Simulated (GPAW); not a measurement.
# O K-edge XANES of Zn2P2O7 (C2/m), part 2 of 3

How do site, polarisation and core hole shape the O K edge of Zn2P2O7 (C2/m)?

GPAW 26.7.0; X-ray absorption from dipole matrix elements to empty bands, plane-wave PAW LDA.

So far. Step 4 (Spectrum without a core hole, O atom 6): Main maxima below 24 eV (height): 2.3 eV (0.24), 7.9 eV (3.04) and 14.8 eV (1.29). 

## 6. Spectrum with FCH, O atom 5

The holes are 6.5 Å apart. In GPAW the data set carries the hole's charge, so charge=0 means a charged cell and charge=-1 a neutral one. The excited electron is left out and a uniform background balances the charge. After the field has converged, empty bands are computed with the density fixed and the dipole matrix elements are summed.

xas.py reads:

```python
import numpy as np
from ase import Atoms
from ase.parallel import parprint, paropen
from gpaw import GPAW, PW, FermiDirac, Mixer, MixerDif, setup_paths
from gpaw.test import gen
setup_paths.insert(0, '.')
gen('O', name='fch1s', xcname='LDA', corehole=(1, 0, 1), write_xml=True)
from gpaw.mpi import world
world.barrier()

atoms = Atoms('Zn4P4O14',
    cell=[[2.165976, -4.194315, 4.408351],
     [2.165976, 4.194315, 4.408351],
     [-6.65253, 0, 0]],
    scaled_positions=[[0.440655, 0.059345, 0.75],
     [0.940655, 0.559345, 0.25],
     [0.059345, 0.440655, 0.75],
     [0.559345, 0.940655, 0.25],
     [0.453538, 0.453538, 0.238989],
     [0.953538, 0.953538, 0.738989],
     [0.046462, 0.046462, 0.261011],
     [0.546462, 0.546462, 0.761011],
     [0.39361, 0.39361, 0.773724],
     [0.89361, 0.89361, 0.273724],
     [0, 0, 0],
     [0.5, 0.5, 0.5],
     [0.10639, 0.10639, 0.726276],
     [0.60639, 0.60639, 0.226276],
     [0.290608, 0.98647, 0.360411],
     [0.790608, 0.48647, 0.860411],
     [0.51353, 0.209392, 0.139589],
     [0.01353, 0.709392, 0.639589],
     [0.209392, 0.51353, 0.139589],
     [0.709392, 0.01353, 0.639589],
     [0.98647, 0.290608, 0.360411],
     [0.48647, 0.790608, 0.860411]],
    pbc=True)
atoms.calc = calc = GPAW(legacy_gpaw=True, mode=PW(500), xc='LDA', setups={8: 'fch1s'},
    kpts={'size': (3, 3, 3), 'gamma': True}, occupations=FermiDirac(0.02),
    charge=0, mixer=Mixer(0.1, 5, 50), maxiter=150,
    convergence={'density': 0.0001}, txt='scf.txt')
energy = atoms.get_potential_energy() + calc.get_reference_energy()
ef = calc.get_fermi_level()
out = dict(energy=energy, fermi=ef, forces=atoms.get_forces().tolist())
parprint(f'all-electron energy {energy:.4f} eV, Fermi level {ef:.4f} eV')
ev = np.array([[calc.get_eigenvalues(k, s) for k in range(len(calc.get_ibz_k_points()))] for s in range(calc.get_number_of_spins())])
out['homo'], out['lumo'], out['counts'] = ev[ev < ef].max(), ev[ev > ef].min(), sorted(set((ev < ef).sum((0, 2)).tolist()))
out['filled'] = (ev[:, 0] < ef).sum(1).tolist()

from ase.units import Ha
from gpaw.xas import dipole_matrix_elements
nb = int(calc.get_number_of_electrons() / 2) + 149
top, nb = nb, nb + 8 + nb // 12
nscf = calc.fixed_density(kpts={'size': (3, 3, 3), 'gamma': True}, nbands=nb,
    convergence={'bands': top, 'eigenstates': 1e-5}, maxiter=60, txt='nscf.txt')
cell = atoms.cell.array
ops = [cell.T @ U.T @ np.linalg.inv(cell.T) for U in nscf.wfs.kd.symmetry.op_scc]
filled = [76]  # bands filled in the ground state, by spin
E = np.arange(-6, 34, 0.1)
fwhm = np.interp(E, [4, 25], [0.9, 3.5])
Y, X, zero, highest = 0, 0, 1e9, 1e9
for spin in range(nscf.get_number_of_spins()):
    wfs = nscf.wfs
    A = dipole_matrix_elements(wfs.setups[8])
    eps = np.zeros((wfs.kd.nibzkpts, nb))
    d = np.zeros((3, A.shape[1], wfs.kd.nibzkpts, nb), complex)
    for kpt in wfs.kpt_u:
        if kpt.s == spin and 8 in kpt.P_ani:
            eps[kpt.k] = kpt.eps_n * Ha
            d[:, :, kpt.k] = (kpt.weight * wfs.nspins / 2) ** 0.5 * np.inner(A, kpt.P_ani[8])
    world.sum(eps)
    world.sum(d)
    T = np.einsum('amkn,bmkn->abkn', d, d.conj()).real
    T = sum(np.einsum('ai,ijkn,bj->abkn', R, T, R) for R in ops) / len(ops)
    empty = np.ones_like(eps, bool) & (np.arange(nb) >= filled[spin])
    zero, highest = min(zero, eps[empty].min()), min(highest, eps[:, top - 1].min())
    lines = [(eps, T, empty)] if spin == 0 else lines + [(eps, T, empty)]
for eps, T, empty in lines:
    f = np.einsum('aakn->akn', T).reshape(3, -1)
    x = eps.ravel() - zero
    w = np.interp(x, E, fwhm) / 2.35482
    g = np.exp(-0.5 * ((E[:, None] - x) / w) ** 2) / (w * (2 * np.pi) ** 0.5)
    Y = Y + (f * empty.ravel()) @ g.T
    X = X + (f * ~empty.ravel()) @ g.T
out.update(E=E.round(2).tolist(), xas=Y.tolist(), xes=X.tolist(), zero=zero, valid=highest - zero, nk=len(eps), nb=nb)
for i in range(0, len(E), 10):
    parprint(f'{E[i]:7.2f}', *(f'{v:10.3e}' for v in Y[:, i]))
import json
with paropen('out.json', 'w') as f:
    json.dump(out, f)
```

Run with:

```bash
OMP_NUM_THREADS=1 mpirun -n 4 gpaw python xas.py
```

Elapsed: 3.8 min, on 4 MPI ranks of Arm Neoverse V1, shared host; peak memory 0.42 GiB; 15 min of CPU time.

The O K spectrum, O atom 5, full core hole (charged cell) (energy from the lowest empty level; intensity scaled to a mean of 1 over the first 20 eV; polarised curves are means over the symmetry-equivalent atoms):

```
E (eV)  isotropic  ε ∥ x  ε ∥ y  ε ∥ z
  -2.0       0.00   0.00   0.00   0.00
  -1.5       0.00   0.00   0.00   0.00
  -1.0       0.00   0.00   0.00   0.00
  -0.5       0.00   0.00   0.00   0.00
   0.0       0.01   0.00   0.01   0.02
   0.5       0.08   0.02   0.09   0.15
   1.0       0.30   0.06   0.30   0.54
   1.5       0.64   0.09   0.77   1.06
   2.0       1.02   0.17   1.53   1.37
   2.5       1.19   0.52   1.64   1.40
   3.0       1.87   1.56   1.11   2.95
   3.5       2.41   2.43   0.93   3.89
   4.0       2.58   2.19   1.91   3.65
   4.5       2.89   2.42   2.93   3.31
   5.0       2.29   2.08   2.66   2.14
   5.5       1.74   1.59   1.88   1.76
   6.0       1.56   1.46   1.56   1.67
   6.5       1.44   1.37   1.50   1.46
   7.0       1.39   1.30   1.44   1.42
   7.5       1.42   1.24   1.41   1.60
   8.0       1.45   1.15   1.41   1.80
   8.5       1.37   1.03   1.34   1.75
   9.0       1.23   1.00   1.22   1.48
   9.5       1.10   1.10   1.07   1.15
  10.0       0.96   1.17   0.87   0.84
  10.5       0.82   1.13   0.72   0.61
  11.0       0.73   1.03   0.70   0.46
  11.5       0.69   0.92   0.75   0.40
  12.0       0.65   0.79   0.77   0.38
  12.5       0.59   0.68   0.72   0.38
  13.0       0.55   0.63   0.62   0.39
  13.5       0.53   0.65   0.54   0.41
  14.0       0.52   0.67   0.49   0.41
  14.5       0.50   0.66   0.45   0.39
  15.0       0.47   0.62   0.41   0.37
  15.5       0.44   0.57   0.38   0.36
  16.0       0.43   0.54   0.36   0.39
  16.5       0.45   0.56   0.35   0.45
  17.0       0.48   0.58   0.34   0.52
  17.5       0.51   0.61   0.32   0.60
  18.0       0.53   0.62   0.30   0.67
  18.5       0.55   0.62   0.29   0.74
  19.0       0.57   0.62   0.29   0.80
  19.5       0.59   0.62   0.31   0.85
  20.0       0.61   0.62   0.33   0.88
  20.5       0.63   0.62   0.36   0.90
  21.0       0.64   0.62   0.39   0.90
  21.5       0.65   0.61   0.42   0.91
  22.0       0.65   0.61   0.45   0.91
  22.5       0.66   0.60   0.48   0.91
  23.0       0.68   0.61   0.51   0.92
  23.5       0.71   0.63   0.55   0.94
  24.0       0.74   0.65   0.61   0.97
  24.5       0.79   0.67   0.68   1.01
  25.0       0.84   0.70   0.76   1.05
  25.5       0.88   0.72   0.85   1.08
  26.0       0.92   0.75   0.93   1.09
  26.5       0.95   0.77   1.00   1.08
  27.0       0.96   0.79   1.04   1.04
  27.5       0.95   0.81   1.06   0.99
  28.0       0.94   0.83   1.04   0.94
  28.5       0.91   0.84   1.01   0.89
  29.0       0.88   0.84   0.96   0.85
  29.5       0.86   0.84   0.90   0.83
  30.0       0.84   0.83   0.86   0.83
  30.5       0.82   0.80   0.83   0.82
  31.0       0.80   0.78   0.81   0.82
  31.5       0.79   0.74   0.80   0.82
```

Main maxima below 24 eV (height): 4.4 eV (2.89) and 7.9 eV (1.45). 

The hole costs E(hole) − E(ground) = 529.91 eV, and the lowest empty level of the hole cell on the spectrum's mesh lies at 6.36 eV, which puts the zero at 536.28 eV. One term is added: -8.83 eV, since the hole is spin-paired here and a spin-polarised one costs that much less in the free atom (computed apart). The photon energy is then 527.45 eV. The functional and the charged cell's background leave an error in such absolute values: in the free atom LDA prices this hole 4.1 eV below PBE (computed apart), and PBE is itself good to a few eV.

## 7. Spectrum with FCH, O atom 6

The holes are 6.5 Å apart. The excited electron is left out and a uniform background balances the charge. After the field has converged, empty bands are computed with the density fixed and the dipole matrix elements are summed.

Changes to xas.py since step 6:

```diff
@@ -37,3 +37,3 @@
     pbc=True)
-atoms.calc = calc = GPAW(legacy_gpaw=True, mode=PW(500), xc='LDA', setups={8: 'fch1s'},
+atoms.calc = calc = GPAW(legacy_gpaw=True, mode=PW(500), xc='LDA', setups={10: 'fch1s'},
     kpts={'size': (3, 3, 3), 'gamma': True}, occupations=FermiDirac(0.02),
@@ -63,3 +63,3 @@
     wfs = nscf.wfs
-    A = dipole_matrix_elements(wfs.setups[8])
+    A = dipole_matrix_elements(wfs.setups[10])
     eps = np.zeros((wfs.kd.nibzkpts, nb))
@@ -67,5 +67,5 @@
     for kpt in wfs.kpt_u:
-        if kpt.s == spin and 8 in kpt.P_ani:
+        if kpt.s == spin and 10 in kpt.P_ani:
             eps[kpt.k] = kpt.eps_n * Ha
-            d[:, :, kpt.k] = (kpt.weight * wfs.nspins / 2) ** 0.5 * np.inner(A, kpt.P_ani[8])
+            d[:, :, kpt.k] = (kpt.weight * wfs.nspins / 2) ** 0.5 * np.inner(A, kpt.P_ani[10])
     world.sum(eps)
```

Elapsed: 3.7 min, on 4 MPI ranks; peak memory 0.42 GiB; 15 min of CPU time.

The O K spectrum, O atom 6, full core hole (charged cell) (energy from the lowest empty level; intensity scaled to a mean of 1 over the first 20 eV; polarised curves are means over the symmetry-equivalent atoms):

```
E (eV)  isotropic  ε ∥ x  ε ∥ y  ε ∥ z
  -2.0       0.00   0.00   0.00   0.00
  -1.5       0.00   0.00   0.00   0.00
  -1.0       0.00   0.00   0.00   0.00
  -0.5       0.00   0.00   0.00   0.00
   0.0       0.00   0.01   0.00   0.00
   0.5       0.04   0.09   0.01   0.02
   1.0       0.11   0.27   0.02   0.04
   1.5       0.18   0.37   0.07   0.10
   2.0       0.33   0.43   0.31   0.25
   2.5       0.53   0.63   0.69   0.28
   3.0       0.56   0.79   0.65   0.26
   3.5       1.06   1.72   0.60   0.85
   4.0       2.51   4.03   1.21   2.28
   4.5       3.62   5.59   2.07   3.19
   5.0       4.25   6.50   2.77   3.47
   5.5       4.15   7.13   2.68   2.63
   6.0       3.26   5.38   2.55   1.85
   6.5       2.15   2.90   2.06   1.49
   7.0       1.16   1.30   1.08   1.09
   7.5       0.67   0.72   0.55   0.74
   8.0       0.58   0.60   0.50   0.62
   8.5       0.54   0.55   0.53   0.54
   9.0       0.49   0.48   0.52   0.47
   9.5       0.48   0.40   0.51   0.53
  10.0       0.53   0.36   0.56   0.67
  10.5       0.61   0.37   0.68   0.77
  11.0       0.68   0.44   0.85   0.74
  11.5       0.72   0.52   1.01   0.64
  12.0       0.76   0.62   1.10   0.57
  12.5       0.81   0.69   1.13   0.61
  13.0       0.87   0.74   1.13   0.74
  13.5       0.94   0.77   1.13   0.91
  14.0       0.96   0.77   1.07   1.04
  14.5       0.91   0.71   0.94   1.08
  15.0       0.80   0.61   0.76   1.02
  15.5       0.67   0.52   0.60   0.90
  16.0       0.57   0.47   0.47   0.79
  16.5       0.51   0.46   0.38   0.69
  17.0       0.47   0.49   0.31   0.60
  17.5       0.43   0.52   0.26   0.52
  18.0       0.41   0.56   0.23   0.44
  18.5       0.41   0.63   0.22   0.38
  19.0       0.43   0.72   0.22   0.34
  19.5       0.46   0.82   0.24   0.31
  20.0       0.49   0.91   0.25   0.30
  20.5       0.51   0.96   0.28   0.30
  21.0       0.53   0.97   0.30   0.33
  21.5       0.55   0.96   0.32   0.36
  22.0       0.56   0.93   0.35   0.40
  22.5       0.58   0.91   0.38   0.46
  23.0       0.62   0.90   0.43   0.52
  23.5       0.67   0.93   0.48   0.59
  24.0       0.73   0.99   0.54   0.66
  24.5       0.81   1.09   0.61   0.72
  25.0       0.88   1.20   0.69   0.76
  25.5       0.95   1.31   0.76   0.79
  26.0       1.01   1.41   0.83   0.79
  26.5       1.03   1.46   0.87   0.77
  27.0       1.03   1.47   0.88   0.74
  27.5       0.99   1.41   0.86   0.70
  28.0       0.93   1.31   0.82   0.65
  28.5       0.85   1.18   0.76   0.61
  29.0       0.77   1.04   0.69   0.57
  29.5       0.69   0.91   0.62   0.54
  30.0       0.63   0.78   0.57   0.53
  30.5       0.57   0.68   0.52   0.52
  31.0       0.54   0.60   0.50   0.52
  31.5       0.52   0.54   0.49   0.53
```

Main maxima below 24 eV (height): 5.2 eV (4.33) and 13.9 eV (0.96). 

The hole costs E(hole) − E(ground) = 531.18 eV, and the lowest empty level of the hole cell on the spectrum's mesh lies at 6.46 eV, which puts the zero at 537.64 eV. With the free-atom term of -8.83 eV for this edge, the photon energy is 528.81 eV.

## 8. Spectrum with FCH, O atom 8

The absorber has 1 P at 1.53 Å (terminal, site symmetry 1).

Changes to xas.py since step 7:

```diff
@@ -37,3 +37,3 @@
     pbc=True)
-atoms.calc = calc = GPAW(legacy_gpaw=True, mode=PW(500), xc='LDA', setups={10: 'fch1s'},
+atoms.calc = calc = GPAW(legacy_gpaw=True, mode=PW(500), xc='LDA', setups={14: 'fch1s'},
     kpts={'size': (3, 3, 3), 'gamma': True}, occupations=FermiDirac(0.02),
@@ -63,3 +63,3 @@
     wfs = nscf.wfs
-    A = dipole_matrix_elements(wfs.setups[10])
+    A = dipole_matrix_elements(wfs.setups[14])
     eps = np.zeros((wfs.kd.nibzkpts, nb))
@@ -67,5 +67,5 @@
     for kpt in wfs.kpt_u:
-        if kpt.s == spin and 10 in kpt.P_ani:
+        if kpt.s == spin and 14 in kpt.P_ani:
             eps[kpt.k] = kpt.eps_n * Ha
-            d[:, :, kpt.k] = (kpt.weight * wfs.nspins / 2) ** 0.5 * np.inner(A, kpt.P_ani[10])
+            d[:, :, kpt.k] = (kpt.weight * wfs.nspins / 2) ** 0.5 * np.inner(A, kpt.P_ani[14])
     world.sum(eps)
```

It took 5.3 min on 4 MPI ranks; peak memory 0.61 GiB; 21 min of CPU time.

The O K spectrum, O atom 8, full core hole (charged cell) (energy from the lowest empty level; intensity scaled to a mean of 1 over the first 20 eV; polarised curves are means over the symmetry-equivalent atoms):

```
E (eV)  isotropic  ε ∥ x  ε ∥ y  ε ∥ z
 -2.00       0.00   0.00   0.00   0.00
 -1.25       0.00   0.00   0.00   0.00
 -0.50       0.00   0.00   0.00   0.00
  0.25       0.04   0.04   0.04   0.03
  1.00       0.28   0.33   0.25   0.25
  1.75       0.66   0.87   0.67   0.43
  2.50       1.76   1.78   2.44   1.06
  3.25       2.90   2.85   3.74   2.11
  4.00       2.80   2.66   2.83   2.93
  4.75       2.27   1.91   2.57   2.33
  5.50       1.74   1.61   1.71   1.89
  6.25       1.53   1.36   1.70   1.53
  7.00       1.13   0.91   1.29   1.18
  7.75       1.06   0.82   1.12   1.25
  8.50       1.05   0.74   1.03   1.38
  9.25       0.87   0.63   0.88   1.11
 10.00       0.75   0.65   0.80   0.82
 10.75       0.71   0.74   0.73   0.67
 11.50       0.68   0.76   0.72   0.56
 12.25       0.62   0.66   0.71   0.48
 13.00       0.58   0.57   0.73   0.43
 13.75       0.60   0.60   0.74   0.47
 14.50       0.62   0.64   0.68   0.53
 15.25       0.56   0.61   0.55   0.53
 16.00       0.51   0.58   0.45   0.51
 16.75       0.52   0.58   0.45   0.54
 17.50       0.57   0.60   0.49   0.61
 18.25       0.60   0.60   0.54   0.68
 19.00       0.63   0.59   0.57   0.71
 19.75       0.65   0.60   0.63   0.74
 20.50       0.69   0.60   0.71   0.76
 21.25       0.73   0.60   0.83   0.77
 22.00       0.77   0.58   0.95   0.78
 22.75       0.79   0.56   1.05   0.76
 23.50       0.79   0.55   1.11   0.72
 24.25       0.79   0.56   1.12   0.69
 25.00       0.79   0.59   1.09   0.67
 25.75       0.79   0.64   1.04   0.68
 26.50       0.80   0.68   0.99   0.73
 27.25       0.82   0.72   0.95   0.79
 28.00       0.84   0.75   0.93   0.84
 28.75       0.85   0.77   0.91   0.88
 29.50       0.85   0.76   0.89   0.89
 30.25       0.83   0.76   0.85   0.87
 31.00       0.80   0.76   0.81   0.84
```

Main maxima below 24 eV (height): 3.1 eV (2.94) and 4.2 eV (2.95). 

The hole costs E(hole) − E(ground) = 529.80 eV, and the lowest empty level of the hole cell on the spectrum's mesh lies at 6.37 eV, which puts the zero at 536.16 eV. With the free-atom term of -8.83 eV for this edge, the photon energy is 527.33 eV.

## 9. Excitation energy, O atom 5

With the excited electron kept in the cell the system stays neutral, and the energy difference is an excitation energy by itself. In a small cell that electron takes up a good share of the lowest empty band, or all of one, which shifts the value from the true onset.

Changed against the first core-hole run: core hole to XCH, with the smearing that suits a partly filled band.

scf.py reads:

```python
import numpy as np
from ase import Atoms
from ase.parallel import parprint, paropen
from gpaw import GPAW, PW, FermiDirac, Mixer, MixerDif, setup_paths
from gpaw.test import gen
setup_paths.insert(0, '.')
gen('O', name='fch1s', xcname='LDA', corehole=(1, 0, 1), write_xml=True)
from gpaw.mpi import world
world.barrier()

atoms = Atoms('Zn4P4O14',
    cell=[[2.165976, -4.194315, 4.408351],
     [2.165976, 4.194315, 4.408351],
     [-6.65253, 0, 0]],
    scaled_positions=[[0.440655, 0.059345, 0.75],
     [0.940655, 0.559345, 0.25],
     [0.059345, 0.440655, 0.75],
     [0.559345, 0.940655, 0.25],
     [0.453538, 0.453538, 0.238989],
     [0.953538, 0.953538, 0.738989],
     [0.046462, 0.046462, 0.261011],
     [0.546462, 0.546462, 0.761011],
     [0.39361, 0.39361, 0.773724],
     [0.89361, 0.89361, 0.273724],
     [0, 0, 0],
     [0.5, 0.5, 0.5],
     [0.10639, 0.10639, 0.726276],
     [0.60639, 0.60639, 0.226276],
     [0.290608, 0.98647, 0.360411],
     [0.790608, 0.48647, 0.860411],
     [0.51353, 0.209392, 0.139589],
     [0.01353, 0.709392, 0.639589],
     [0.209392, 0.51353, 0.139589],
     [0.709392, 0.01353, 0.639589],
     [0.98647, 0.290608, 0.360411],
     [0.48647, 0.790608, 0.860411]],
    pbc=True)
atoms.calc = calc = GPAW(legacy_gpaw=True, mode=PW(500), xc='LDA', setups={8: 'fch1s'},
    kpts={'size': (3, 3, 3), 'gamma': True}, occupations=FermiDirac(0.04),
    charge=-1, mixer=Mixer(0.1, 5, 50), maxiter=150,
    convergence={'density': 0.0001}, txt='scf.txt')
energy = atoms.get_potential_energy() + calc.get_reference_energy()
ef = calc.get_fermi_level()
out = dict(energy=energy, fermi=ef, forces=atoms.get_forces().tolist())
parprint(f'all-electron energy {energy:.4f} eV, Fermi level {ef:.4f} eV')
ev = np.array([[calc.get_eigenvalues(k, s) for k in range(len(calc.get_ibz_k_points()))] for s in range(calc.get_number_of_spins())])
out['homo'], out['lumo'], out['counts'] = ev[ev < ef].max(), ev[ev > ef].min(), sorted(set((ev < ef).sum((0, 2)).tolist()))
out['filled'] = (ev[:, 0] < ef).sum(1).tolist()
import json
with paropen('out.json', 'w') as f:
    json.dump(out, f)
```

Run with:

```bash
OMP_NUM_THREADS=1 mpirun -n 4 gpaw python scf.py
```

It took 65 s on 4 MPI ranks; peak memory 0.31 GiB.

The total-energy difference is 537.24 eV. With the free-atom term of -8.83 eV for this edge, the photon energy is 528.41 eV.

## 10. Spectrum with HCH, O atom 5

The holes are 6.5 Å apart. The data set carries half a charge, which charge=0 leaves uncompensated but for the background. Half a hole is Slater's transition state, a compromise that weakens the attraction. After the field has converged, empty bands are computed with the density fixed and the dipole matrix elements are summed.

Changed against the first core-hole run: core hole from full to half.

Changes to xas.py since step 8:

```diff
@@ -6,3 +6,3 @@
 setup_paths.insert(0, '.')
-gen('O', name='fch1s', xcname='LDA', corehole=(1, 0, 1), write_xml=True)
+gen('O', name='hch1s', xcname='LDA', corehole=(1, 0, 0.5), write_xml=True)
 from gpaw.mpi import world
@@ -37,3 +37,3 @@
     pbc=True)
-atoms.calc = calc = GPAW(legacy_gpaw=True, mode=PW(500), xc='LDA', setups={14: 'fch1s'},
+atoms.calc = calc = GPAW(legacy_gpaw=True, mode=PW(500), xc='LDA', setups={8: 'hch1s'},
     kpts={'size': (3, 3, 3), 'gamma': True}, occupations=FermiDirac(0.02),
@@ -63,3 +63,3 @@
     wfs = nscf.wfs
-    A = dipole_matrix_elements(wfs.setups[14])
+    A = dipole_matrix_elements(wfs.setups[8])
     eps = np.zeros((wfs.kd.nibzkpts, nb))
@@ -67,5 +67,5 @@
     for kpt in wfs.kpt_u:
-        if kpt.s == spin and 14 in kpt.P_ani:
+        if kpt.s == spin and 8 in kpt.P_ani:
             eps[kpt.k] = kpt.eps_n * Ha
-            d[:, :, kpt.k] = (kpt.weight * wfs.nspins / 2) ** 0.5 * np.inner(A, kpt.P_ani[14])
+            d[:, :, kpt.k] = (kpt.weight * wfs.nspins / 2) ** 0.5 * np.inner(A, kpt.P_ani[8])
     world.sum(eps)
```

Run with:

```bash
OMP_NUM_THREADS=1 mpirun -n 4 gpaw python xas.py
```

Run time: 3.6 min. Hardware: 4 MPI ranks; peak memory 0.42 GiB.

```
E (eV)  first run  this run
  -2.0       0.00      0.00
  -1.0       0.00      0.00
   0.0       0.01      0.00
   1.0       0.30      0.20
   2.0       1.02      0.83
   3.0       1.87      0.60
   4.0       2.58      1.55
   5.0       2.29      2.49
   6.0       1.56      2.06
   7.0       1.39      1.70
   8.0       1.45      1.82
   9.0       1.23      1.70
  10.0       0.96      1.23
  11.0       0.73      0.90
  12.0       0.65      0.79
  13.0       0.55      0.67
  14.0       0.52      0.62
  15.0       0.47      0.53
  16.0       0.43      0.46
  17.0       0.48      0.48
  18.0       0.53      0.51
  19.0       0.57      0.54
  20.0       0.61      0.57
  21.0       0.64      0.59
  22.0       0.65      0.60
  23.0       0.68      0.61
  24.0       0.74      0.67
  25.0       0.84      0.76
  26.0       0.92      0.86
  27.0       0.96      0.92
  28.0       0.94      0.92
  29.0       0.88      0.89
  30.0       0.84      0.85
  31.0       0.80      0.82
```

Against the first run the r.m.s. difference is 35 %. A shift of +1.0 eV leaves 17 %. The highest intensity below 16 eV goes from 4.4 eV (2.89) to 5.1 eV (2.50).

(Continued in part 3 of 3.)

[Logs are printed without paths, hosts, clocks, repeated set-up lines and the standing remarks that a program may print on its own settings, such as how far it seeks lower states.]

[Hosts, paths, dates, database ids (printed as entryN), source tags and the programs' standing remarks are cut or masked in the printed files.]

[Lists of maxima count a maximum above −3 eV only where it reaches 4 % of the highest in the window and stands out from its surroundings by 2 % of it (1.5 % where it reaches 55 %); shoulders and weaker maxima are passed over, and of the rest the first, up to two pre-edge ones and the few strongest are named.]
